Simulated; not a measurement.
**Al4Cr: valence-band photoemission**

Aim: the valence spectrum of Al4Cr from He I to hard X-rays, and which orbitals make each feature.

Calculated with an electronic-structure code; DFT, LDA, plane-wave PAW, default files, scalar-relativistic, in the first sound run; inputs show where later runs differ.

Report form: the programs' logs are mostly left out.

### 1. The starting structure

It takes space group Cm (No. 8, monoclinic). The conventional cell has a = 5.157 Å, b = 17.413 Å, c = 5.111 Å, α = 90.00°, β = 100.36°, γ = 90.00°. Cr has 10 Al at 2.47 to 2.79 Å nearest. Nearest to Cr lie 11 Al at 2.47 to 2.80 Å. Nearest to Al lie 8 Al at 2.58 to 2.81 Å and 2 Cr at 2.62 to 2.80 Å. Nearest to Al lie 8 Al at 2.62 to 2.90 Å and 2 Cr at 2.63 to 2.76 Å. Nearest to Al lie 2 Cr at 2.47 Å and 6 Al at 2.66 to 2.80 Å. Nearest to Al lie 3 Cr at 2.59 to 2.74 Å and 5 Al at 2.65 to 2.81 Å. Farther neighbours are not listed.

### 2. The base run

First the ground state, then the DOS by atom and shell, which the cross sections turn into spectra. The DOS is taken on a denser mesh than the density.

File input.yaml:

```yaml
crystal:
  lattice:
    - [2.5787, -8.7065, 0.0]
    - [2.5787, 8.7065, 0.0]
    - [-0.91881, 0.0, 5.02743]
  atoms:
    - { symbol: Cr, position: [0.7728, 0.7728, 0.1495], spin: 3.0 }
    - { symbol: Cr, position: [0.28855, 0.56205, 0.8089], spin: 3.0 }
    - { symbol: Cr, position: [0.56205, 0.28855, 0.8089], spin: 3.0 }
    - { symbol: Al, position: [0.9929, 0.4853, 0.076] }
    - { symbol: Al, position: [0.4853, 0.9929, 0.076] }
    - { symbol: Al, position: [0.8379, 0.3051, 0.5621] }
    - { symbol: Al, position: [0.3051, 0.8379, 0.5621] }
    - { symbol: Al, position: [0.0236, 0.1766, 0.4558] }
    - { symbol: Al, position: [0.1766, 0.0236, 0.4558] }
    - { symbol: Al, position: [0.4526, 0.698, 0.3243] }
    - { symbol: Al, position: [0.698, 0.4526, 0.3243] }
    - { symbol: Al, position: [0.8149, 0.0515, 0.9229] }
    - { symbol: Al, position: [0.0515, 0.8149, 0.9229] }
    - { symbol: Al, position: [0.6177, 0.6177, 0.6353] }
    - { symbol: Al, position: [0.2655, 0.2655, 0.9952] }
magnetization:
  spin_polarized: true
kpoints:
  mp_grid: { grid: [6, 6, 6] }
  band_path:
    path:
      - [[0.0, 0.0, 0.0], [-0.5, 0.5, 0.0], [-0.5, 0.5, -0.5], [0.0, 0.0, -0.5], [0.0, 0.0, 0.0]]
      - [[0.0, 0.5, -0.5], [0.0, 0.0, 0.0], [0.0, 0.5, 0.0]]
    npoints: 10
scf:
  occupations: { method: fermi_dirac, width: 0.05 }
  n_extra_bands: 34
hamiltonian:
  xc: lda
  pseudopotentials: { kind: paw }
output:
  forces: true
  stress: true
  dos:
    projected: true
    de: 0.05
    e_range: [-36, 12]
    nscf_kmesh: { grid: [10, 10, 10] }
  fatbands: true
  write_density: true
  write_potential: true
  elf: true
  volumetric_format: npy
```

Started as:

```sh
> dft run input.yaml --threads 4 --pin off --max-ram 8192MiB --backend cpu --events-out ev --progress --plain --runs-dir out
```

It took 6 min on 4 threads of Arm Neoverse V2, shared host; peak memory 3.8 GiB; 24 min of CPU time.

This step gave:

```
free energy                                    : -16125.6056 eV
energy at zero smearing                        : -16125.5736 eV
smearing term TS                               : 0.06387 eV
Fermi energy                                   : 9.299 eV
symmetry operations                            : 2
pressure                                       : -6.121 GPa
zero of energy                                 : Fermi level
share of occupied states in no projected shell : 0.0108 of the occupied states in the window
DOS at the Fermi level                         : 8.200 states/eV/cell
```

Electronic bands along the path, in eV, zero at the Fermi level; # counts the bands kept:

```
     point  up #25  up #26  up #27  up #28  down #25  down #26  down #27  down #28
         Γ   -0.76   -0.60   -0.29   -0.24     -0.76     -0.60     -0.29     -0.24
   halfway   -0.68   -0.58   -0.32   -0.24     -0.68     -0.58     -0.32     -0.24
         Y   -0.61   -0.55   -0.49   -0.30     -0.61     -0.55     -0.49     -0.30
   halfway   -0.63   -0.26   -0.25    0.09     -0.63     -0.26     -0.25      0.09
         M   -0.37    0.00    0.01    0.33     -0.37      0.00      0.01      0.33
   halfway   -0.35   -0.03    0.00    0.25     -0.35     -0.03      0.00      0.25
         A   -0.36   -0.08    0.00    0.17     -0.36     -0.08      0.00      0.17
   halfway   -0.80   -0.56   -0.22   -0.08     -0.80     -0.56     -0.22     -0.08
         Γ   -0.76   -0.60   -0.29   -0.24     -0.76     -0.60     -0.29     -0.24
jump to L2   -0.09   -0.04    0.05    0.57     -0.09     -0.04      0.05      0.57
   halfway   -0.38   -0.31   -0.13    0.26     -0.38     -0.31     -0.13      0.26
         Γ   -0.76   -0.60   -0.29   -0.24     -0.76     -0.60     -0.29     -0.24
   halfway   -0.53   -0.46   -0.30   -0.08     -0.53     -0.46     -0.30     -0.08
        V2   -0.57   -0.27   -0.05    0.57     -0.57     -0.27     -0.05      0.57
```

Of the projections kept (Cr s, Cr d, Al s, Al p, not projected), the largest for each band there; the rest of the weight can lie on other orbitals:

```
point     up #25     up #26     up #27     up #28   down #25   down #26   down #27   down #28
    Γ  Cr d 0.60  Cr d 0.57  Cr d 0.74  Cr d 0.72  Cr d 0.60  Cr d 0.57  Cr d 0.74  Cr d 0.72
    Y  Al p 0.65  Cr d 0.61  Cr d 0.61  Cr d 0.71  Al p 0.65  Cr d 0.61  Cr d 0.61  Cr d 0.71
    M  Cr d 0.71  Cr d 0.84  Cr d 0.67  Cr d 0.69  Cr d 0.71  Cr d 0.84  Cr d 0.67  Cr d 0.69
    A  Cr d 0.80  Cr d 0.61  Cr d 0.80  Cr d 0.71  Cr d 0.80  Cr d 0.61  Cr d 0.80  Cr d 0.71
    Γ  Cr d 0.60  Cr d 0.57  Cr d 0.74  Cr d 0.72  Cr d 0.60  Cr d 0.57  Cr d 0.74  Cr d 0.72
   L2  Cr d 0.87  Cr d 0.89  Cr d 0.80  Cr d 0.68  Cr d 0.87  Cr d 0.89  Cr d 0.80  Cr d 0.68
```

The DOS has structure finer than the step of the table below, so its rows give means over 0.5 eV, whole bins alone (the curve runs from -12.0 to 7.83 eV). Peaks (eV: height): total -0.68: 16.7, -0.07: 12.4, 1.02: 9.64, 2.42: 10.7; Al 3p -1.27: 5.12, -0.68: 4.93, 2.92: 4.14, 5.53: 4.59; Cr 3d -0.57: 10.6, -0.07: 9.17, 1.02: 5.70; Al 3s -3.88: 1.58, 2.42: 2.67; Cr 4s -10.18: 0.186, 2.42: 0.478, 5.62: 0.445, 7.12: 0.384.

* holds the states left over by the projection beside any projected weight of its own. Table of DOS by E, zero at the Fermi level; means over each step; values in states/eV/cell:

```
E (eV)  total   Al 3p    Cr 3d  Al 3s   Cr 4s   Cr 4p*
 -11.0      0       0        0      0       0        0
 -10.5  0.296  0.0436   1.6e-4  0.187  0.0641   5.4e-4
 -10.0   1.10   0.337  0.00180  0.592   0.165  0.00330
  -9.5   1.59   0.677  0.00619  0.723   0.175  0.00711
  -9.0   2.02    1.00   0.0142  0.834   0.160   0.0122
  -8.5   2.28    1.23   0.0272  0.872   0.132   0.0168
  -8.0   2.50    1.43   0.0465  0.886   0.121   0.0202
  -7.5   2.94    1.72   0.0795   1.00   0.115   0.0259
  -7.0   3.07    1.81    0.111   1.02   0.103   0.0287
  -6.5   3.42    2.01    0.155   1.13  0.0973   0.0345
  -6.0   3.78    2.20    0.223   1.23  0.0905   0.0403
  -5.5   3.94    2.28    0.318   1.22  0.0806   0.0418
  -5.0   4.24    2.46    0.427   1.22  0.0935   0.0446
  -4.5   4.40    2.49    0.517   1.23  0.1000   0.0503
  -4.0   4.94    2.67    0.731   1.37   0.104   0.0612
  -3.5   5.32    3.00    0.929   1.20   0.115   0.0660
  -3.0   5.73    3.38     1.14   1.03   0.107   0.0762
  -2.5   6.40    3.56     1.66  0.985   0.107   0.0937
  -2.0   7.75    3.92     2.60   1.00  0.0988    0.128
  -1.5   11.3    4.75     5.33  0.968  0.0944    0.197
  -1.0   12.9    4.36     7.46  0.775  0.0786    0.227
  -0.5   13.0    3.57     8.56  0.520  0.0720    0.247
   0.0   7.08    1.54     5.05  0.301  0.0285    0.164
   0.5   4.84    1.58     2.80  0.280  0.0382    0.138
   1.0   8.42    2.60     4.84  0.658   0.101    0.235
   1.5   8.44    2.80     3.85   1.24   0.196    0.354
   2.0   7.86    2.72     2.75   1.64   0.314    0.438
   2.5   9.62    3.61     2.56   2.36   0.440    0.645
   3.0   8.93    3.74     1.85   2.25   0.389    0.701
   3.5   7.78    3.63     1.18   1.89   0.323    0.744
   4.0   7.31    3.67    0.885   1.66   0.294    0.795
   4.5   7.35    3.96    0.698   1.48   0.308    0.906
   5.0   7.12    3.90    0.558   1.32   0.332     1.00
   5.5   7.97    4.31    0.504   1.42   0.408     1.33
   6.0   7.51    4.04    0.353   1.26   0.369     1.50
   6.5   6.82    3.55    0.265   1.00   0.336     1.66
   7.0   7.21    3.59    0.246  0.934   0.364     2.07
   7.5   7.67    3.70    0.209  0.959   0.368     2.43
```

Sums over each group's atoms; a table of it gives point samples, which can step over narrow peaks. DOS of the group against E, zero at the Fermi level; values in states/eV:

```
E (eV)  Al: Al 3p  Cr: Cr 3d  Al: Al 3s  Cr: Cr 4s
   -11          0          0          0          0
   -10      0.341    0.00175      0.596      0.164
    -9      0.980     0.0137      0.815      0.156
    -8       1.42     0.0461      0.883      0.122
    -7       1.80      0.110       1.01      0.103
    -6       2.20      0.221       1.24     0.0917
    -5       2.49      0.433       1.23     0.0951
    -4       2.79      0.757       1.45      0.107
    -3       3.36       1.13       1.02      0.107
    -2       3.97       2.59       1.03     0.0982
    -1       4.24       7.30      0.751     0.0775
     0       1.45       4.94      0.297     0.0261
     1       2.62       5.04      0.655      0.101
     2       2.66       2.72       1.61      0.304
     3       3.76       1.87       2.28      0.397
     4       3.70      0.893       1.67      0.294
     5       3.91      0.562       1.33      0.328
     6       4.10      0.354       1.27      0.371
     7       3.60      0.246      0.933      0.369
```

This run's widths, added to any smearing of the DOS itself: Gaussian 0.15 eV, Lorentzian 0.05 eV plus 0.03 an eV of depth. Intensity against binding energy, zero at the Fermi level; values in % of the maximum within 13 eV:

```
binding energy (eV)  21.2 eV  150 eV  900 eV  1486.7 eV  8047.8 eV
               -1.0    0.633   0.644   0.732      0.809       1.08
               -0.5     1.44    1.45    1.55       1.64       1.80
                0.0     42.3    41.9    41.0       40.4       28.0
                0.5     85.9    85.7    84.9       84.2       60.6
                1.0     75.0    75.5    78.5       81.0       75.4
                1.5     56.0    57.3    64.1       69.8       84.7
                2.0     29.5    31.1    40.7       48.7       83.2
                2.5     19.4    21.0    30.8       39.2       78.2
                3.0     14.2    15.8    26.4       35.5       79.7
                3.5     11.7    13.3    25.0       35.4       88.0
                4.0     9.92    11.5    24.7       36.5       98.0
                4.5     7.66    9.15    21.4       32.4       89.9
                5.0     6.51    7.96    19.9       30.6       86.7
                5.5     5.29    6.68    18.4       29.0       84.5
                6.0     4.30    5.66    17.4       28.0       84.4
                6.5     3.49    4.75    15.7       25.7       79.0
                7.0     2.85    4.00    14.0       23.1       72.5
                7.5     2.44    3.53    13.3       22.1       70.7
                8.0     1.93    2.87    11.6       19.6       64.4
                8.5     1.63    2.48    10.9       18.7       62.9
                9.0     1.36    2.09    9.97       17.4       60.6
                9.5     1.07    1.63    8.44       15.0       54.1
               10.0    0.759    1.13    6.42       11.6       43.3
               10.5    0.333   0.478    2.73       4.97       18.9
               11.0    0.121   0.166   0.744       1.30       4.68
               11.5        -   0.105   0.409      0.700       2.41
```

Maxima picked by a test of local sharpness, so broad peaks and shoulders can be missing; peaks within 0.45 eV of a curve's cut are left out. Valence peaks, by row:

```
photon energy (eV)  binding energy (eV)  height (% of the maximum within 13 eV)  main shell  its share (%)
              21.2                 0.65                                     100       Cr 3d          97.65
              21.2                 0.15                                   76.57       Cr 3d          98.28
               150                 0.65                                     100       Cr 3d          95.42
               150                 0.15                                   76.04       Cr 3d          96.69
               900                  3.9                                   25.52       Al 3s          51.87
               900                  3.3                                   26.49       Al 3s          41.83
               900                 0.65                                     100       Cr 3d           85.6
               900                 0.15                                   74.32       Cr 3d          88.75
              1487                  4.5                                   32.58       Al 3s          68.01
              1487                  3.9                                   37.54       Al 3s          65.25
              1487                  3.3                                   36.66       Al 3s          55.95
              1487                 1.25                                   79.46       Cr 3d          66.42
              1487                 0.65                                     100       Cr 3d          78.25
              1487                 0.15                                   73.16       Cr 3d          82.42
              8048                  8.6                                   63.39       Al 3s          83.06
              8048                 7.35                                   72.22       Al 3s          86.08
              8048                 5.85                                   85.52       Al 3s          88.76
              8048                    5                                   86.89       Al 3s          87.66
              8048                  4.5                                   90.39       Al 3s          87.12
              8048                  3.9                                     100       Al 3s          87.06
              8048                 3.35                                   88.11       Al 3s          83.36
              8048                  2.6                                   78.95       Al 3s           80.1
              8048                 1.95                                   84.23       Al 3s          77.74
              8048                 1.55                                   84.56       Al 3s          71.34
              8048                 1.35                                   86.82       Al 3s          69.46
              8048                 0.75                                   79.01       Al 3s          58.33
              8048                 0.15                                    50.1       Al 3s          53.53
```

Shapes are the site's partial DOS without matrix elements, which overweights lines from ligand s bands. Intensity against emission energy less the core level's binding energy, zero at the Fermi level; read off at these points; values in % of the unpolarised maximum:

```
emission energy less the core level's binding energy (eV)  Cr L-alpha  Al K-beta  Al K-beta, E along x  Al K-beta, E along y  Al K-beta, E along z  Al L2,3
                                                   -11.50       0.133       1.94                  1.96                  1.91                  1.93     1.91
                                                   -11.00       0.152       2.83                  2.87                  2.80                  2.83     3.79
                                                   -10.50       0.181       5.14                  5.20                  5.09                  5.13     16.6
                                                   -10.00       0.231       10.0                  10.3                  9.55                  10.2     38.8
                                                    -9.50       0.317       16.4                  16.9                  15.6                  16.7     49.7
                                                    -9.00       0.451       22.7                  23.2                  22.5                  22.5     57.6
                                                    -8.50       0.647       28.0                  28.5                  27.6                  27.8     61.2
                                                    -8.00       0.932       32.9                  33.6                  32.6                  32.7     63.4
                                                    -7.50        1.34       38.2                  38.3                  38.0                  38.4     70.6
                                                    -7.00        1.82       42.1                  42.2                  42.1                  42.1     73.5
                                                    -6.50        2.45       46.2                  46.6                  46.1                  45.9     80.9
                                                    -6.00        3.34       50.0                  51.0                  48.5                  50.4     87.2
                                                    -5.50        4.54       53.2                  54.3                  51.9                  53.5     87.6
                                                    -5.00        5.94       56.6                  57.4                  55.5                  56.7     88.3
                                                    -4.50        7.46       59.0                  59.3                  59.9                  57.8     90.4
                                                    -4.00        9.95       63.1                  63.4                  65.6                  60.4     98.7
                                                    -3.50        12.8       69.7                  68.9                  74.7                  65.6     87.0
                                                    -3.00        16.4       77.1                  78.0                  81.2                  72.0     75.8
                                                    -2.50        23.2       82.3                  85.3                  84.0                  77.5     72.4
                                                    -2.00        36.1       89.8                  91.7                  92.0                  85.7     74.6
                                                    -1.58        58.2       98.3                  97.5                 100.0                  97.3     70.8
                                                    -1.50        63.2       99.3                  97.3                   101                  99.0     70.5
                                                    -1.38        70.2      100.0                  96.2                   103                   100     69.8
                                                    -1.27        75.7       99.4                  94.3                   103                   100     67.4
                                                    -1.00        87.8       94.5                  90.2                  97.7                  95.5     56.8
                                                    -0.68        99.9       85.3                  81.4                  86.0                  88.3     49.8
                                                    -0.50        94.9       74.7                  69.9                  74.0                  79.7     38.3
                                                     0.00        50.0       34.8                  32.5                  31.4                  38.8     17.6
                                                     0.50        7.99       10.4                  9.83                  9.82                  11.0    0.774
                                                     1.00        3.20       5.30                  5.10                  5.19                  5.50    0.555
```

Shapes are the site's partial DOS without matrix elements, which overweights lines from ligand s bands. Emission peaks, by row:

```
                line  energy (eV)  height (%)
          Cr L-alpha        -0.65         100
           Al K-beta         -1.4         100
Al K-beta, E along x        -1.55       97.59
Al K-beta, E along y         -1.3       103.6
Al K-beta, E along z        -1.35       100.6
             Al L2,3         -5.8       88.28
             Al L2,3        -5.05       88.46
             Al L2,3         -4.5       90.57
             Al L2,3        -3.95         100
             Al L2,3        -1.95       74.86
```

Valence density in the bc plane of the conventional cell at fractional x = 0.067, with atoms of Cr and Al within 0.2 Å of it. It is the smooth field of the valence electrons, not physical close to the nuclei.

Ten steps, logarithmic in the rise over the least value, from '0' (0 e/Å³) to '9' (18 e/Å³), each cell a mean:
```
21111001111111111111111111111111111111011112
32111100011111111111111111111111111100011123
32111000011111111111011001111111111000011123
22111100011110010010000001101100111000011112
11111100011110011111000001111100111100011111
11111100111111111111000011111111111100011111
00010000011111111111110111111111111100001100
00000000001111233211111111233211111000000000
00001110001111478521111111478621110000110000
00010001000112699731111112599731100001000100
01110001100111478621111111478621100010000111
11110001111111234211111111234211111110001111
```
Columns run along b (17.4 Å), rows up along c (5.1 Å), edges of the conventional cell, whose origin can differ from the input's. Atoms in or near the plane, at fractional coordinates: Cr at (0.64, 0.19), Cr at (0.36, 0.19), Al at (0.12, 0.08), Al at (0.88, 0.08).

(Continued in part 2 of 3.)

[Logs are printed without paths, hosts, clocks, repeated set-up lines and the standing remarks that a program may print on its own settings, such as how far it seeks lower states.]

[Hosts, paths, dates, database ids (printed as entryN), source tags and the programs' standing remarks are cut or masked in the printed files.]

[Maps of the electrostatic potential energy from the program leave out the sawtooth potential of an applied field or a dipole correction, so their vacuum need not be flat; work functions include it.]

[Peak lists hold at most the 14 tallest peaks of each spectrum; further lines can be left out.]
